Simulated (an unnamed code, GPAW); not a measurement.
# Work function of 1T-SnS2 under 1T-ZrSSe, AA at several levels, part 2 of 3

How far do functional and basis move the work function of 1T-SnS2 under 1T-ZrSSe, AA? Where a layer proves gapped, the work function hangs on where the smearing puts the Fermi level, and the band edges take its place.

GPAW 26.7.0 and the unnamed code; unnamed-code plane waves; layer without images along its normal, relaxation of atoms and in-plane cell, with D3(BJ) dispersion; PAW set soft_1 (the session's first sound run).

So far. Step 2 (Relaxing the atoms): The relaxation lowered the energy of the cell by 3.51 eV.

### Step 3. Plane waves, PBE

The work function is the vacuum plateau of the electrostatic potential less the Fermi level; a dipole layer lets the two faces have plateaus of their own.

This step: GPAW, PAW setups; slab in vacuum (GPAW 26.7.0).

The cell differs from the one that the last finished run ended in (c 40.135 → 26.846 Å).

Input file run.py:

```python
import json
import numpy as np
from ase import Atoms
from gpaw import GPAW, PW

slab = Atoms(
    ['S', 'Sn', 'S', 'Se', 'Zr', 'S'],
    positions=[
        [1.84107, 1.06294, 9.00000],
        [0.00000, -0.00000, 10.47729],
        [0.00000, 2.12589, 11.95340],
        [1.84107, 1.06294, 14.78326],
        [0.00000, 0.00000, 16.43478],
        [0.00000, 2.12589, 17.84642]],
    cell=[[3.68214, 0.0, 0.0], [-1.84107, 3.18883, -0.0], [0.0, -0.0, 26.8464]],
    pbc=[True, True, False])

slab.calc = GPAW(mode=PW(400), xc='PBE', kpts={'size': (9, 9, 1), 'gamma': True},
                 occupations={'name': 'fermi-dirac', 'width': 0.05}, nbands='200%',
                 convergence={'density': 1e-05}, maxiter=200,
                 poissonsolver={'dipolelayer': 'xy'},
                 symmetry={'tolerance': 1e-3}, txt='slab.txt')
result = {}
energy = slab.get_potential_energy()
fermi = slab.calc.get_fermi_level()
v = slab.calc.get_electrostatic_potential().mean((0, 1)) - fermi
n = slab.calc.get_pseudo_density().mean((0, 1))
L = slab.cell[2, 2]
z = np.arange(len(v)) * L / len(v)
low, high = slab.positions[:, 2].min(), slab.positions[:, 2].max()
below, above = np.interp([low - 6.8, high + 6.8], z, v)
slopes = [np.interp(x, z, np.gradient(v, z)) for x in (low - 6.8, high + 6.8)]
eps = np.array([[slab.calc.get_eigenvalues(k, s) for k in range(len(slab.calc.get_ibz_k_points()))]
                for s in range(slab.calc.get_number_of_spins())]) - fermi
top, bottom = eps[eps < 0].max(), eps[eps > 0].min()
dipole = slab.get_dipole_moment()[2]
print(f'energy {energy:.4f} eV, Fermi level {fermi:.4f} eV, dipole {dipole:.5f} e A')
print(f'potential 6.8 A off the faces, from the Fermi level: lower {below:.4f} eV, upper {above:.4f} eV')
print(f'slope of the potential there: lower {slopes[0]:.5f}, upper {slopes[1]:.5f} eV/A')
print(f'nearest levels on the mesh: {top:.4f} and {bottom:.4f} eV')
print('magnetic moment', round(slab.get_magnetic_moment(), 3))
result.update(energy=energy, fermi=fermi, dipole=dipole, below=below, above=above, slopes=slopes, edges=[top, bottom],
              z=z.tolist(), v=v.tolist(), n=n.tolist(), positions=slab.positions.tolist(),
              forces=slab.get_forces(apply_constraint=False).tolist(), moments=slab.get_magnetic_moments().tolist())
json.dump(result, open('result.json', 'w'))
```

The run is started by

```bash
$ OMP_NUM_THREADS=1 OPENBLAS_NUM_THREADS=1 python run.py
```

Output:

```text
energy -32.5158 eV, Fermi level -0.5675 eV, dipole 0.00473 e A
potential 6.8 A off the faces, from the Fermi level: lower 5.6317 eV, upper 5.5584 eV
slope of the potential there: lower -0.00006, upper -0.00001 eV/A
nearest levels on the mesh: -0.2447 and 0.3004 eV
magnetic moment 0.0
```

Numbers from this step:

| Property | Result |
| --- | --- |
| dipole along the normal | 0.004734 e·Å |
| levels nearest the Fermi level on the mesh | -0.2447, 0.3004 eV from the Fermi level |
| upper work function | 5.558 eV |
| lower work function | 5.632 eV |
| upper ionisation energy | 5.803 eV |

The electrostatic potential energy of an electron (without an applied field's), less the Fermi level, planar mean oscillates, so the rows of the table below give means over windows of 1 Å about each position, cut where the curve ends. Its maxima inside the range that stand out by 2 % of the span (Å: eV): 9.7: -5.28, 11.3: -5.35, 13.3: 4.50, 15.6: -4.56, 17.3: -6.69. Its minima: 9.0: -13.5, 10.5: -16.5, 11.9: -13.5, 14.8: -15.4, 16.4: -17.1, 17.8: -13.7.

The electrostatic potential energy of an electron (without an applied field's), less the Fermi level, planar mean by z; means over each step:

```csv
z (Å),"electrostatic potential energy of an electron (without an applied field's), less the Fermi level, planar mean (eV)"
0,5.62
1,5.63
2,5.63
3,5.63
4,5.63
5,5.63
6,5.63
7,5.52
8,3.12
9,-9.22
10,-10.0
11,-9.61
12,-9.06
13,3.10
14,-0.0434
15,-10.7
16,-10.6
17,-10.2
18,-8.39
19,4.03
20,5.49
21,5.56
22,5.56
23,5.56
24,5.56
25,5.56
26,5.56
```

The pseudo valence density, planar mean oscillates, so the rows of the table below give means over windows of 1 Å about each position, cut where the curve ends. Its maxima inside the range that stand out by 2 % of the span (Å: e/Å³): 10.5: 1.23, 14.4: 0.320, 15.2: 0.381, 16.5: 0.897. Its minima: 13.3: 0.0579, 14.8: 0.194, 15.7: 0.349.

Pseudo valence density, planar mean against z; means over each step:

```
z (Å)  pseudo valence density, planar mean (e/Å³)
    5                                      1.4e-5
    6                                      2.9e-4
    7                                     0.00629
    8                                       0.115
    9                                       0.333
   10                                       0.680
   11                                       0.643
   12                                       0.328
   13                                       0.119
   14                                       0.188
   15                                       0.301
   16                                       0.582
   17                                       0.556
   18                                       0.323
   19                                      0.0791
   20                                     0.00380
   21                                      1.6e-4
   22                                      7.0e-6
```

Force by atom:

```
atom  x (eV/Å)  y (eV/Å)  z (eV/Å)    size
  S1    0.0000    0.0000   -0.0626  0.0626
 Sn2    0.0000    0.0000   -0.0741  0.0741
  S3    0.0000    0.0000   -0.0542  0.0542
 Se4    0.0000    0.0000    0.0562  0.0562
 Zr5    0.0000    0.0000    0.0828  0.0828
  S6    0.0000    0.0000    0.0550  0.0550
```

The layer is gapped, so the Fermi level lies somewhere inside the gap, set by smearing and numerics, and these work functions are no property of the material; the band edges below the vacuum level are. The potential is flat to 6.0e-5 eV/Å where it is read, so the vacuum is wide enough. The geometry is the other program's minimum (found with a dispersion term); here the largest force on a free atom is 0.083 eV/Å.

### Step 4. Self-consistent run: xc = "revPBE"

The same geometry under revPBE, to see how far the functional moves the levels against the vacuum.

Changes to run.py since step 3:

```diff
@@ -17,3 +17,3 @@
 
-slab.calc = GPAW(mode=PW(400), xc='PBE', kpts={'size': (9, 9, 1), 'gamma': True},
+slab.calc = GPAW(mode=PW(400), xc='revPBE', kpts={'size': (9, 9, 1), 'gamma': True},
                  occupations={'name': 'fermi-dirac', 'width': 0.05}, nbands='200%',
```

Output:

```text
energy -30.7710 eV, Fermi level -0.4761 eV, dipole 0.00396 e A
potential 6.8 A off the faces, from the Fermi level: lower 5.5293 eV, upper 5.4678 eV
slope of the potential there: lower -0.00006, upper -0.00001 eV/A
nearest levels on the mesh: -0.2631 and 0.3187 eV
magnetic moment 0.0
```

Numbers from this step:

- dipole along the normal: 0.003963 e·Å
- levels nearest the Fermi level on the mesh: -0.2631, 0.3187 eV from the Fermi level
- upper work function: 5.468 eV
- lower work function: 5.529 eV
- upper ionisation energy: 5.731 eV

The electrostatic potential energy of an electron (without an applied field's), less the Fermi level, planar mean oscillates, so the rows of the table below give means over windows of 1 Å about each position, cut where the curve ends. Its maxima inside the range that stand out by 2 % of the span (Å: eV): 9.7: -5.37, 11.3: -5.44, 13.3: 4.39, 15.6: -4.63, 17.3: -6.77. Its minima: 9.0: -13.6, 10.5: -16.5, 11.9: -13.6, 14.8: -15.5, 16.4: -17.2, 17.8: -13.8.

The electrostatic potential energy of an electron (without an applied field's), less the Fermi level, planar mean by z; means over each step:

```
z (Å)  electrostatic potential energy of an electron (without an applied field's), less the Fermi level, planar mean (eV)
    0                                                                                                                5.52
    1                                                                                                                5.53
    2                                                                                                                5.53
    3                                                                                                                5.53
    4                                                                                                                5.53
    5                                                                                                                5.53
    6                                                                                                                5.52
    7                                                                                                                5.42
    8                                                                                                                3.04
    9                                                                                                               -9.30
   10                                                                                                               -10.1
   11                                                                                                               -9.70
   12                                                                                                               -9.15
   13                                                                                                                3.00
   14                                                                                                              -0.138
   15                                                                                                               -10.7
   16                                                                                                               -10.7
   17                                                                                                               -10.3
   18                                                                                                               -8.47
   19                                                                                                                3.95
   20                                                                                                                5.40
   21                                                                                                                5.46
   22                                                                                                                5.47
   23                                                                                                                5.47
   24                                                                                                                5.47
   25                                                                                                                5.47
   26                                                                                                                5.47
```

The pseudo valence density, planar mean oscillates, so the rows of the table below give means over windows of 1 Å about each position, cut where the curve ends. Its maxima inside the range that stand out by 2 % of the span (Å: e/Å³): 10.5: 1.23, 14.4: 0.320, 15.2: 0.381, 16.5: 0.897. Its minima: 13.3: 0.0572, 14.8: 0.194, 15.7: 0.349.

The pseudo valence density, planar mean by z; means over each step:

| z (Å) | pseudo valence density, planar mean (e/Å³) |
| --- | --- |
| 5 | 1.4e-5 |
| 6 | 2.9e-4 |
| 7 | 0.00620 |
| 8 | 0.115 |
| 9 | 0.333 |
| 10 | 0.680 |
| 11 | 0.643 |
| 12 | 0.328 |
| 13 | 0.119 |
| 14 | 0.188 |
| 15 | 0.301 |
| 16 | 0.582 |
| 17 | 0.556 |
| 18 | 0.323 |
| 19 | 0.0792 |
| 20 | 0.00374 |
| 21 | 1.6e-4 |
| 22 | 7.4e-6 |

Force by atom:

```
atom  x (eV/Å)  y (eV/Å)  z (eV/Å)   size
  S1     0.000     0.000    -0.175  0.175
 Sn2     0.000     0.000    -0.081  0.081
  S3     0.000     0.000    -0.039  0.039
 Se4     0.000     0.000     0.017  0.017
 Zr5     0.000     0.000     0.079  0.079
  S6     0.000     0.000     0.204  0.204
```

The highest filled level lies 0.263 eV under the Fermi level, so the ionisation energy from the upper face is 5.468 + 0.263 = 5.731 eV, against 5.803 eV in the base run.

### Step 5. OptPBE vdW: xc = "optPBE-vdW"

The same geometry under optPBE-vdW, to see how far the functional moves the levels against the vacuum (the van der Waals functionals take revPBE setups).

Changes to run.py since step 4:

```diff
@@ -17,3 +17,3 @@
 
-slab.calc = GPAW(mode=PW(400), xc='revPBE', kpts={'size': (9, 9, 1), 'gamma': True},
+slab.calc = GPAW(mode=PW(400), xc='optPBE-vdW', kpts={'size': (9, 9, 1), 'gamma': True},
                  occupations={'name': 'fermi-dirac', 'width': 0.05}, nbands='200%',
```

Output:

```text
energy -89.4162 eV, Fermi level -0.6966 eV, dipole 0.00537 e A
potential 6.8 A off the faces, from the Fermi level: lower 5.8433 eV, upper 5.7601 eV
slope of the potential there: lower -0.00006, upper -0.00001 eV/A
nearest levels on the mesh: -0.2656 and 0.3212 eV
magnetic moment 0.0
```

Numbers from this step:

| Item | Value |
| --- | --- |
| dipole along the normal | 0.005375 e·Å |
| levels nearest the Fermi level on the mesh | -0.2656, 0.3212 eV from the Fermi level |
| upper work function | 5.760 eV |
| lower work function | 5.843 eV |
| upper ionisation energy | 6.026 eV |

The electrostatic potential energy of an electron (without an applied field's), less the Fermi level, planar mean oscillates, so the rows of the table below give means over windows of 1 Å about each position, cut where the curve ends. Its maxima inside the range that stand out by 2 % of the span (Å: eV): 9.7: -5.30, 11.3: -5.36, 13.3: 4.58, 15.6: -4.58, 17.3: -6.69. Its minima: 9.0: -13.5, 10.5: -16.5, 11.9: -13.5, 14.8: -15.4, 16.4: -17.1, 17.8: -13.7.

The electrostatic potential energy of an electron (without an applied field's), less the Fermi level, planar mean by z; means over each step:

| z (Å) | electrostatic potential energy of an electron (without an applied field's), less the Fermi level, planar mean (eV) |
| --- | --- |
| 0 | 5.83 |
| 1 | 5.84 |
| 2 | 5.84 |
| 3 | 5.84 |
| 4 | 5.84 |
| 5 | 5.84 |
| 6 | 5.84 |
| 7 | 5.71 |
| 8 | 3.25 |
| 9 | -9.18 |
| 10 | -10.1 |
| 11 | -9.64 |
| 12 | -9.01 |
| 13 | 3.18 |
| 14 | 0.0259 |
| 15 | -10.6 |
| 16 | -10.7 |
| 17 | -10.2 |
| 18 | -8.35 |
| 19 | 4.16 |
| 20 | 5.68 |
| 21 | 5.76 |
| 22 | 5.76 |
| 23 | 5.76 |
| 24 | 5.76 |
| 25 | 5.76 |
| 26 | 5.76 |

The highest filled level lies 0.266 eV under the Fermi level, so the ionisation energy from the upper face is 5.760 + 0.266 = 6.026 eV, against 5.803 eV in the base run.

### Step 6. Self-consistent run: xc = "vdW-DF2"

The same geometry under vdW-DF2, to see how far the functional moves the levels against the vacuum (the van der Waals functionals take revPBE setups).

Changes to run.py since step 5:

```diff
@@ -17,3 +17,3 @@
 
-slab.calc = GPAW(mode=PW(400), xc='optPBE-vdW', kpts={'size': (9, 9, 1), 'gamma': True},
+slab.calc = GPAW(mode=PW(400), xc='vdW-DF2', kpts={'size': (9, 9, 1), 'gamma': True},
                  occupations={'name': 'fermi-dirac', 'width': 0.05}, nbands='200%',
```

Output:

```text
energy -358.1713 eV, Fermi level -0.7643 eV, dipole 0.00644 e A
potential 6.8 A off the faces, from the Fermi level: lower 6.0019 eV, upper 5.9023 eV
slope of the potential there: lower -0.00007, upper -0.00001 eV/A
nearest levels on the mesh: -0.2770 and 0.3326 eV
magnetic moment 0.0
```

Numbers from this step:

```yaml
dipole_along_the_normal: 0.006436 e·Å
levels_nearest_the_fermi_level_on_the_mesh: -0.2770, 0.3326 eV from the Fermi level
upper_work_function: 5.902 eV
lower_work_function: 6.002 eV
upper_ionisation_energy: 6.179 eV
```

Electrostatic potential energy of an electron (without an applied field's), less the Fermi level, planar mean against z:

| z (Å) | electrostatic potential energy of an electron (without an applied field's), less the Fermi level, planar mean (eV) |
| --- | --- |
| 0.0 | 5.95 |
| 0.5 | 6.00 |
| 1.0 | 6.00 |
| 1.5 | 6.00 |
| 2.0 | 6.00 |
| 2.5 | 6.00 |
| 3.0 | 6.00 |
| 3.5 | 6.00 |
| 4.0 | 6.00 |
| 4.5 | 6.00 |
| 5.0 | 6.00 |
| 5.5 | 6.00 |
| 6.0 | 6.00 |
| 6.5 | 5.98 |
| 7.0 | 5.91 |
| 7.5 | 5.58 |
| 8.0 | 4.11 |
| 8.5 | -1.97 |
| 9.0 | -13.3 |
| 9.5 | -6.12 |
| 10.0 | -9.29 |
| 10.5 | -16.7 |
| 11.0 | -8.50 |
| 11.5 | -6.63 |
| 12.0 | -13.0 |
| 12.5 | -1.19 |
| 13.0 | 3.99 |
| 13.5 | 4.42 |
| 14.0 | 1.37 |
| 14.5 | -9.67 |
| 15.0 | -12.7 |
| 15.5 | -4.81 |
| 16.0 | -10.6 |
| 16.5 | -17.1 |
| 17.0 | -8.71 |
| 17.5 | -9.00 |
| 18.0 | -11.1 |
| 18.5 | 0.798 |
| 19.0 | 4.77 |
| 19.5 | 5.65 |
| 20.0 | 5.85 |
| 20.5 | 5.89 |
| 21.0 | 5.90 |
| 21.5 | 5.90 |
| 22.0 | 5.90 |
| 22.5 | 5.90 |
| 23.0 | 5.90 |
| 23.5 | 5.90 |
| 24.0 | 5.90 |
| 24.5 | 5.90 |
| 25.0 | 5.90 |
| 25.5 | 5.90 |
| 26.0 | 5.90 |
| 26.5 | 5.91 |

The highest filled level lies 0.277 eV under the Fermi level, so the ionisation energy from the upper face is 5.902 + 0.277 = 6.179 eV, against 5.803 eV in the base run.

### Step 7. Real-space grid: mode = "fd"

A real-space grid is a second complete basis, so it checks the plane-wave result.

Changes to run.py since step 6:

```diff
@@ -3,3 +3,3 @@
 from ase import Atoms
-from gpaw import GPAW, PW
+from gpaw import GPAW
 
@@ -17,3 +17,3 @@
 
-slab.calc = GPAW(mode=PW(400), xc='vdW-DF2', kpts={'size': (9, 9, 1), 'gamma': True},
+slab.calc = GPAW(mode='fd', h=0.18, xc='PBE', kpts={'size': (9, 9, 1), 'gamma': True},
                  occupations={'name': 'fermi-dirac', 'width': 0.05}, nbands='200%',
```

Output:

```text
energy -32.5638 eV, Fermi level -5.5934 eV, dipole 0.00460 e A
potential 6.8 A off the faces, from the Fermi level: lower 5.6292 eV, upper 5.5576 eV
slope of the potential there: lower -0.00000, upper 0.00000 eV/A
nearest levels on the mesh: -0.2452 and 0.3013 eV
magnetic moment 0.0
```

This step gave:

- dipole along the normal: 0.004604 e·Å
- levels nearest the Fermi level on the mesh: -0.2452, 0.3013 eV from the Fermi level
- upper work function: 5.558 eV
- lower work function: 5.629 eV
- upper ionisation energy: 5.803 eV

The electrostatic potential energy of an electron (without an applied field's), less the Fermi level, planar mean by z:

```csv
z (Å),"electrostatic potential energy of an electron (without an applied field's), less the Fermi level, planar mean (eV)"
0.0,5.59
0.5,5.63
1.0,5.63
1.5,5.63
2.0,5.63
2.5,5.63
3.0,5.63
3.5,5.63
4.0,5.63
4.5,5.63
5.0,5.63
5.5,5.63
6.0,5.63
6.5,5.61
7.0,5.55
7.5,5.26
8.0,3.88
8.5,-2.13
9.0,-13.4
9.5,-6.05
10.0,-9.12
10.5,-16.5
11.0,-8.31
11.5,-6.62
12.0,-13.1
12.5,-1.26
13.0,3.87
13.5,4.34
14.0,1.33
14.5,-9.68
15.0,-12.7
15.5,-4.58
16.0,-10.4
16.5,-16.9
17.0,-8.53
17.5,-8.99
18.0,-11.2
18.5,0.681
19.0,4.52
19.5,5.35
20.0,5.51
20.5,5.55
21.0,5.56
21.5,5.56
22.0,5.56
22.5,5.56
23.0,5.56
23.5,5.56
24.0,5.56
24.5,5.56
25.0,5.56
25.5,5.56
26.0,5.56
26.5,5.56
```

The highest filled level lies 0.245 eV under the Fermi level, so the ionisation energy from the upper face is 5.558 + 0.245 = 5.803 eV, against 5.803 eV in the base run.

### Step 8. Atomic orbitals: mode = "lcao"

Atom-centred orbitals end a few angstrom from the surface, which tests how much the density's tail matters.

Changes to run.py since step 7:

```diff
@@ -17,4 +17,4 @@
 
-slab.calc = GPAW(mode='fd', h=0.18, xc='PBE', kpts={'size': (9, 9, 1), 'gamma': True},
-                 occupations={'name': 'fermi-dirac', 'width': 0.05}, nbands='200%',
+slab.calc = GPAW(mode='lcao', basis='dzp', h=0.18, xc='PBE', kpts={'size': (9, 9, 1), 'gamma': True},
+                 occupations={'name': 'fermi-dirac', 'width': 0.05}, nbands='120%',
                  convergence={'density': 1e-05}, maxiter=200,
```

Output:

```text
energy -30.8852 eV, Fermi level -5.5193 eV, dipole -0.00755 e A
potential 6.8 A off the faces, from the Fermi level: lower 5.4614 eV, upper 5.5771 eV
slope of the potential there: lower 0.00000, upper 0.00000 eV/A
nearest levels on the mesh: -0.1952 and 0.2518 eV
magnetic moment 0.0
```

Numbers from this step:

- dipole along the normal: -0.007553 e·Å
- levels nearest the Fermi level on the mesh: -0.1952, 0.2518 eV from the Fermi level
- upper work function: 5.577 eV
- lower work function: 5.461 eV
- upper ionisation energy: 5.772 eV

The highest filled level lies 0.195 eV under the Fermi level, so the ionisation energy from the upper face is 5.577 + 0.195 = 5.772 eV, against 5.803 eV in the base run.

(Part 2 of 3 ends here.)

[Logs are printed without paths, hosts, clocks, repeated set-up lines and the standing remarks that a program may print on its own settings, such as how far it seeks lower states.]

[Hosts, paths, dates, database ids (printed as entryN), source tags and the programs' standing remarks are cut or masked in the printed files.]
